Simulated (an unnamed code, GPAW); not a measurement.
# Ballistic transport through pentane-1,5-dithiol between two Al chains, from relaxation to T(E)

Aim: the conductance of pentane-1,5-dithiol between two Al chains after relaxation, and whether geometry, basis or functional moves it most.

Main program and level: GPAW 26.7.0 and the unnamed code; unnamed-code plane waves; relaxation of the junction with the lead ends held, in the first sound run; inputs show where later runs differ.

This is a report of a sequence of runs, with most program output left out.

## Step 1: Starting point

The cell holds 31 atoms: 14 Al, 2 S, 10 H and 5 C. Its edges and angles: a = 11.842 Å, b = 12.165 Å, c = 39.615 Å, α = 90.0°, β = 90.0°, γ = 90.0°. Regions: left lead, 7 atoms (7 Al); channel, 17 atoms (2 S, 10 H and 5 C); right lead, 7 atoms (7 Al). Vacuum lies along a and b. The structure is stacked along c, and the current runs across the ab planes.

## Step 2: Relaxing the atoms

Transmission follows bond lengths closely, so the atoms between the held lead ends are relaxed first, from a slightly shaken start that lets symmetry break.

The input, input.yaml:

```yaml
crystal:
  lattice:
    - [11.8419001527, 0.0, 0.0]
    - [0.0, 12.1652905328, 0.0]
    - [0.0, 0.0, 39.6146398081]
  atoms:
    - { symbol: Al, position: [0.5, 0.5, 0.0302918317] }
    - { symbol: Al, position: [0.5, 0.5, 0.090875495] }
    - { symbol: Al, position: [0.5, 0.5, 0.1514591583] }
    - { symbol: Al, position: [0.5, 0.5, 0.2120428216] }
    - { symbol: Al, position: [0.5, 0.5, 0.2726264849] }
    - { symbol: Al, position: [0.4989985527, 0.5006508226, 0.3336699238] }
    - { symbol: Al, position: [0.4975371525, 0.5018930849, 0.3939869659] }
    - { symbol: S, position: [0.5859277654, 0.3401294972, 0.3995600264] }
[... 19 atom lines left out ...]
    - { symbol: Al, position: [0.5, 0.5, 0.7879571784] }
    - { symbol: Al, position: [0.5, 0.5, 0.8485408417] }
    - { symbol: Al, position: [0.5, 0.5, 0.909124505] }
    - { symbol: Al, position: [0.5, 0.5, 0.9697081683] }
kpoints:
  mp_grid: { grid: [1, 1, 2] }
hamiltonian:
  xc: pbe
scf:
  occupations: { method: fermi_dirac, width: 0.1 }
relax:
  f_tol: 0.03
  max_steps: 80
  constraints: [{ sites: [0, 1, 2, 3, 4, 26, 27, 28, 29, 30] }]
```

On the command line:

```console
> dft run input.yaml --threads 4 --pin off --max-ram 8192MiB --backend cpu --events-out ev --progress --plain --runs-dir out
```

The job ended after 22 min (4 threads of Arm Neoverse N1, shared host; peak memory 5.5 GiB).

Relaxation path (22 of 50):

```tsv
step	energy less that of the first step (eV)	largest force component (eV/Å)
1	0.0000	2.2066
3	-1.0528	0.4647
6	-1.2770	0.0732
8	-1.3584	0.1220
10	-1.4581	0.2998
13	-1.6483	0.1442
15	-1.7742	0.1330
17	-1.8701	0.1083
20	-1.9808	0.0927
22	-2.0593	0.0814
24	-2.1375	0.0886
27	-2.2486	0.0751
29	-2.3170	0.1219
31	-2.3749	0.2048
34	-2.4358	0.2859
36	-2.4645	0.2581
38	-2.4836	0.0756
41	-2.4724	0.3539
43	-2.4955	0.0327
45	-2.4970	0.0275
48	-2.4985	0.0384
50	-2.4993	0.0138
```

Relaxation step 41 was tried and not accepted.

The atoms that moved most (Å):

```tsv
atom	dx	dy	dz	length
H23	-3.432	1.329	0.068	3.681
H15	-3.415	1.312	-0.021	3.658
H9	-3.398	1.255	-0.109	3.624
H17	-1.688	2.785	-0.002	3.257
H22	-1.694	2.779	0.072	3.255
H10	-1.650	2.779	-0.067	3.233
C16	-1.994	1.442	0.023	2.461
C21	-1.971	1.460	0.067	2.454
```

Numbers from this step:

```
free energy         : -10721.3295 eV
smearing term TS    : 0.5542 eV
symmetry operations : 1
```

The relaxation lowered the energy of the cell by 2.50 eV.

## Step 3: Plane-wave reference (PBE)

A plane-wave run comes first: its basis does not favour the atoms, so it serves as the reference for the orbital bases.

This step: unnamed-code plane waves; Landauer transmission by layers, zero bias (unnamed code).

The input, input.yaml:

```yaml
crystal:
  lattice:
    - [11.8419001527, 0.0, 0.0]
    - [0.0, 12.1652905328, 0.0]
    - [0.0, 0.0, 39.6146398081]
  atoms:
    - { symbol: Al, position: [0.5, 0.5, 0.0302918317] }
    - { symbol: Al, position: [0.5, 0.5, 0.090875495] }
    - { symbol: Al, position: [0.5, 0.5, 0.1514591583] }
    - { symbol: Al, position: [0.5, 0.5, 0.2120428216] }
    - { symbol: Al, position: [0.5, 0.5, 0.2726264849] }
    - { symbol: Al, position: [0.5132697121, 0.6506326884, 0.316129218] }
    - { symbol: Al, position: [0.4990098647, 0.480466783, 0.3525860231] }
    - { symbol: S, position: [0.4891382474, 0.3669045973, 0.3971483534] }
[... 19 atom lines left out ...]
    - { symbol: Al, position: [0.5, 0.5, 0.7879571784] }
    - { symbol: Al, position: [0.5, 0.5, 0.8485408417] }
    - { symbol: Al, position: [0.5, 0.5, 0.909124505] }
    - { symbol: Al, position: [0.5, 0.5, 0.9697081683] }
kpoints:
  mp_grid: { grid: [1, 1, 2] }
hamiltonian:
  xc: pbe
scf:
  occupations: { method: fermi_dirac, width: 0.1 }
output:
  transmission:
    leads: [[0, 1]]
    e_range: [-2, 2]
    de: 0.025
    kmesh: [1, 1]
    reduced_basis: true
  write_potential: true
  write_density: true
  volumetric_format: npy
  elf: true
```

It took 7.2 h on 4 threads; peak memory 6.8 GiB; 25 h of CPU time.

Numbers from this step:

* free energy: -10721.3293 eV
* lead level: 0 eV from the Fermi level
* transmission at the Fermi level (one spin): 2.97e-5
* open channels of the lead at the Fermi level (one spin): 2
* step of the potential along the lead: 26.8 meV
* offset of the lead: 0 Å
* filling of the lead less its bulk value, in size: 21.3 meV
* conductance: 2.93e-5 G₀

One spin. Table of transmission, zone mean by energy, zero at the Fermi level:

```tsv
energy (eV)	transmission, zone mean
-2.000	9.8e-4
-1.800	4.2e-8
-1.600	2.1e-4
-1.500	0.949
-1.400	0.00153
-1.200	0
-1.000	0
-0.800	0
-0.600	0
-0.400	3.6e-7
-0.200	2.8e-5
0.000	3.0e-5
0.200	1.9e-5
0.400	8.5e-6
0.600	2.1e-6
0.800	2.3e-6
1.000	6.4e-5
1.200	0.0108
1.400	0.328
1.600	0.0829
1.800	0.0229
2.000	0.0108
```

One spin. Open channels, zone mean against energy, zero at the Fermi level:

```tsv
energy (eV)	open channels, zone mean
-2.000	1
-1.900	1
-1.800	1
-1.700	1
-1.600	1
-1.500	1
-1.400	1
-1.300	1
-1.200	0
-1.100	0
-1.000	0
-0.900	0
-0.800	0
-0.700	0
-0.600	0
-0.500	0
-0.400	2
-0.300	2
-0.200	2
-0.100	2
0.000	2
0.100	2
0.200	2
0.300	2
0.400	2
0.500	2
0.600	2
0.700	2
0.800	2
0.900	2
1.000	3
1.100	3
1.200	3
1.300	3
1.400	3
1.500	3
1.600	3
1.700	3
1.800	3
1.900	3
2.000	3
```

Crystal 0, spin -, k parallel (0, 0); distinct values, listed up to 1.5 1/Å. Im kz of the slowest decaying states against energy, zero at the Fermi level:

```tsv
energy (eV)	decay 1 (Å⁻¹)	decay 2 (Å⁻¹)	decay 3 (Å⁻¹)	decay 4 (Å⁻¹)
-2.0000	0.669	0.671	1.18	1.27
-1.7500	0.615	0.616	1.15	1.24
-1.5000	0.554	0.556	1.12	1.22
-1.2500	0.00962	0.487	0.489	1.09
-1.0000	0.0800	0.408	0.411	1.06
-0.7500	0.104	0.311	0.314	1.03
-0.5000	0.116	0.162	0.167	0.999
-0.2500	0.121	0.965	1.07	1.11
0.0000	0.119	0.931	1.04	1.08
0.2500	0.110	0.895	1.01	1.05
0.5000	0.0933	0.857	0.976	1.01
0.7500	0.0625	0.818	0.942	0.981
1.0000	0.777	0.907	0.946	0.985
1.2500	0.733	0.870	0.911	0.951
1.5000	0.687	0.831	0.874	0.916
1.7500	0.637	0.790	0.836	0.879
2.0000	0.583	0.748	0.795	0.840
```

Crystal 0, spin -, k parallel (0, 0). Re kz of states that move upwards against energy, zero at the Fermi level:

```tsv
energy (eV)	channel 1 (Å⁻¹)	channel 2 (Å⁻¹)	channel 3 (Å⁻¹)
-2.000	1.13	-	-
-1.900	1.15	-	-
-1.800	1.16	-	-
-1.700	1.18	-	-
-1.600	1.20	-	-
-1.500	1.22	-	-
-1.400	1.24	-	-
-1.300	1.27	-	-
-1.200	-	-	-
-1.100	-	-	-
-1.000	-	-	-
-0.900	-	-	-
-0.800	-	-	-
-0.700	-	-	-
-0.600	-	-	-
-0.500	-	-	-
-0.400	0.00942	0.0434	-
-0.300	0.168	0.173	-
-0.200	0.237	0.241	-
-0.100	0.291	0.294	-
0.000	0.336	0.338	-
0.100	0.375	0.378	-
0.200	0.411	0.413	-
0.300	0.444	0.446	-
0.400	0.474	0.476	-
0.500	0.503	0.505	-
0.600	0.530	0.532	-
0.700	0.556	0.558	-
0.800	0.581	0.583	-
0.900	0.605	0.606	-
1.000	-1.26	0.628	0.629
1.100	-1.24	0.650	0.651
1.200	-1.22	0.671	0.672
1.300	-1.20	0.692	0.693
1.400	-1.19	0.712	0.713
1.500	-1.17	0.731	0.733
1.600	-1.16	0.750	0.752
1.700	-1.15	0.769	0.770
1.800	-1.13	0.787	0.788
1.900	-1.12	0.805	0.806
2.000	-1.11	0.822	0.823
```

The electrostatic potential energy of an electron (with the applied field's), less the Fermi level, planar mean oscillates, so the rows of the table below give means over windows of 1 Å about each position, cut where the curve ends. Its first 14 maxima inside the range that stand out by 2 % of the span (Å: eV): 2.3: 4.02, 4.8: 4.02, 7.2: 3.98, 9.5: 3.95, 11.6: 3.57, 15.0: 3.68, 16.6: 3.66, 17.9: 3.54, 19.2: 3.49, 20.4: 3.50, 21.7: 3.54, 23.0: 3.66, 24.6: 3.68, 28.0: 3.58. Its first 14 minima: 1.2: 3.58, 3.7: 3.58, 6.0: 3.56, 8.4: 3.52, 11.0: 3.50, 13.2: 3.27, 15.7: 3.37, 17.2: 2.99, 18.5: 2.90, 19.8: 2.88, 21.1: 2.90, 22.4: 2.99, 23.8: 3.37, 26.4: 3.27.

Table of electrostatic potential energy of an electron (with the applied field's), less the Fermi level, planar mean by z; means over each step:

```tsv
z (Å)	electrostatic potential energy of an electron (with the applied field's), less the Fermi level, planar mean (eV)
0	3.94
1	3.63
2	3.85
3	3.76
4	3.68
5	3.91
6	3.59
7	3.88
8	3.63
9	3.70
10	3.78
11	3.52
12	3.51
13	3.32
14	3.40
15	3.57
16	3.45
17	3.29
18	3.31
19	3.27
20	3.17
21	3.16
22	3.29
23	3.47
24	3.42
25	3.57
26	3.33
27	3.39
28	3.53
29	3.56
30	3.87
31	3.57
32	3.79
33	3.74
34	3.67
35	3.92
36	3.61
37	3.91
38	3.69
39	3.75
```

The valence density, planar mean oscillates, so the rows of the table below give means over windows of 2 Å about each position, cut where the curve ends. Its first 14 maxima inside the range that stand out by 2 % of the span (Å: e/Å³): 2.3: 0.00991, 4.7: 0.00993, 7.0: 0.00992, 9.4: 0.00978, 11.7: 0.0143, 13.2: 0.0143, 15.6: 0.0280, 17.2: 0.0394, 18.5: 0.0396, 19.8: 0.0396, 21.1: 0.0396, 22.4: 0.0393, 24.1: 0.0280, 26.4: 0.0143. Its first 14 minima: 1.2: 0.00709, 3.5: 0.00713, 6.0: 0.00717, 8.4: 0.00707, 10.4: 0.00831, 12.5: 0.0121, 14.1: 0.0104, 16.4: 0.0233, 17.9: 0.0256, 19.2: 0.0259, 20.4: 0.0259, 21.7: 0.0256, 23.0: 0.0233, 25.4: 0.0104.

The valence density, planar mean by z; means over each step:

z (Å), valence density, planar mean (e/Å³) and a bar from the least value:
```
        0     0.0090 #
        2     0.0088 
        4     0.0085 
        6     0.0085 
        8     0.0085 
       10     0.0092 #
       12     0.0128 #####
       14     0.0131 ######
       16     0.0262 ######################
       18     0.0331 ##############################
       20     0.0314 ############################
       22     0.0323 #############################
       24     0.0239 ###################
       26     0.0124 #####
       28     0.0121 ####
       30     0.0090 #
       32     0.0087 
       34     0.0085 
       36     0.0085 
       38     0.0085
```

ELF in the cb plane at fractional x = 0.499, with atoms of Al and S and C within 0.2 Å of it. It is the smooth field of the valence electrons, not physical close to the nuclei.

Ten even steps from '0' (0.00) to '9' (0.96), each cell a mean:
```
00000000000000000000000000000000000000000000
00000000000000000000000000000001111000000000
00000000000000000000000000001233444321000000
00000000000000000000000000013467777653100000
10000000000000000000000000135789999875300000
10000000000000000000000001246899999997410000
21000000000000000000000002357999999998520000
31000000000000000000000002568997444898620001
41000000000000000000000002688996142898631233
40001221000122100002210002689998426998644566
20013553100355410024541001589998657885247885
31125765201467520146763112432347767832328982
65455225545632564463245446741427878852249993
87688459857964896796378768984148988886578997
72278667514765761376578425885346777776556776
63476213676411367652157535763112455443223333
89997102687400268740048998741000112111000111
78885101354200135410037888620000000000000000
45653000011000011100014665310000000000000000
12221000000000000000001221100000000000000000
00000000000000000000000000000000000000000000
00000000000000000000000000000000000000000000
00000000000000000000000000000000000000000000
00000000000000000000000000000000000000000000
```
Columns run along c (16.0 Å, from fractional 0.38 to 0.79 of the cell), rows up along b (12.2 Å). Atoms in or near the plane, at fractional coordinates: S at (0.40, 0.37), C at (0.44, 0.46), C at (0.47, 0.39), C at (0.50, 0.46), C at (0.53, 0.39), C at (0.56, 0.46), S at (0.60, 0.37), Al at (0.65, 0.48), Al at (0.68, 0.65), Al at (0.73, 0.50).

Electrostatic potential energy in the cb plane at fractional x = 0.499, with atoms of Al and S and C within 0.2 Å of it. With pseudopotentials it is smooth inside the atoms' cores, unlike the true potential.

Ten even steps from '0' (-39 eV) to '9' (1 eV), each cell a mean:
```
99999999999999999999999999999999999999999999
99999999999999999999999999999999999999999999
99999999999999999999999999999999999999999999
99999999999999999999999999999999999999999999
99999999999999999999999999999999999999999999
99999999999999999999999999999999889999999999
99999999999999999999999999999987656899999999
99999999999999999999999999999975564589999999
99999999999999999999999999999974675589999999
99999999999999999999999999999886545788889988
99999999999999999999999999876667778755457875
89997557899855789985468998745645898646745755
88883002788400178840007888746755898645646754
53354003323410242241026434654446899875568886
00016776100577610047673000377778999998889998
00016998423799852379983000389999999999999999
64468999888999998899997545799999999999999999
99999999999999999999999999999999999999999999
99999999999999999999999999999999999999999999
99999999999999999999999999999999999999999999
99999999999999999999999999999999999999999999
99999999999999999999999999999999999999999999
99999999999999999999999999999999999999999999
99999999999999999999999999999999999999999999
```
Columns run along c (16.0 Å, from fractional 0.38 to 0.79 of the cell; values clipped at the 3rd and 97th percentile), rows up along b (12.2 Å). Atoms in or near the plane, at fractional coordinates: S at (0.40, 0.37), C at (0.44, 0.46), C at (0.47, 0.39), C at (0.50, 0.46), C at (0.53, 0.39), C at (0.56, 0.46), S at (0.60, 0.37), Al at (0.65, 0.48), Al at (0.68, 0.65), Al at (0.73, 0.50).

Valence density in the cb plane at fractional x = 0.499, with atoms of Al and S and C within 0.2 Å of it. It is the smooth field of the valence electrons, not physical close to the nuclei.

Ten steps, logarithmic in the rise over the least value, from '0' (0.0 e/Å³) to '9' (1.8 e/Å³), each cell a mean:
```
00000000000000000000000000000000000000000000
00000000000000000000000000000000000000000000
00000000000000000000000000000000000000000000
00000000000000000000000000000000000000000000
00000000000000000000000000000011111110000000
00000000000000000000000000001123333321000000
00000000000000000000000000011244444432100000
00000000000000000000000000112445444543211000
10000000000000000000000000123455434554322222
11011221101122210012221001234566555665443344
21124554212455432235543212345566555665455555
43357887544688754468875433444455555553346664
65668999767899976789997656653345545544356665
88889999999999999999998888765444444444445555
98888778999887899998788878875433322333333333
88887556898754689975568888864221111111111111
78875334676432467653346887642100000000000000
45543212333211133321124554321000000000000000
12211000011000001100011222100000000000000000
00000000000000000000000000000000000000000000
00000000000000000000000000000000000000000000
00000000000000000000000000000000000000000000
00000000000000000000000000000000000000000000
00000000000000000000000000000000000000000000
```
Columns run along c (16.0 Å, from fractional 0.38 to 0.79 of the cell), rows up along b (12.2 Å). Atoms in or near the plane, at fractional coordinates: S at (0.40, 0.37), C at (0.44, 0.46), C at (0.47, 0.39), C at (0.50, 0.46), C at (0.53, 0.39), C at (0.56, 0.46), S at (0.60, 0.37), Al at (0.65, 0.48), Al at (0.68, 0.65), Al at (0.73, 0.50).

The largest of the program's own error estimates on the conductance is 6.3 %. T at the Fermi level is 3.0e-5; the potential still steps by 26.8 meV from one lead period to the next, more than the program accepts for a lead, so the cell is too short for a firm reference, and the program's own error estimates apply.

(Continued in part 2 of 2.)

[Logs are printed without paths, hosts, clocks, repeated set-up lines and the standing remarks that a program may print on its own settings, such as how far it seeks lower states.]

[Hosts, paths, dates, database ids (printed as entryN), source tags and the programs' standing remarks are cut or masked in the printed files.]
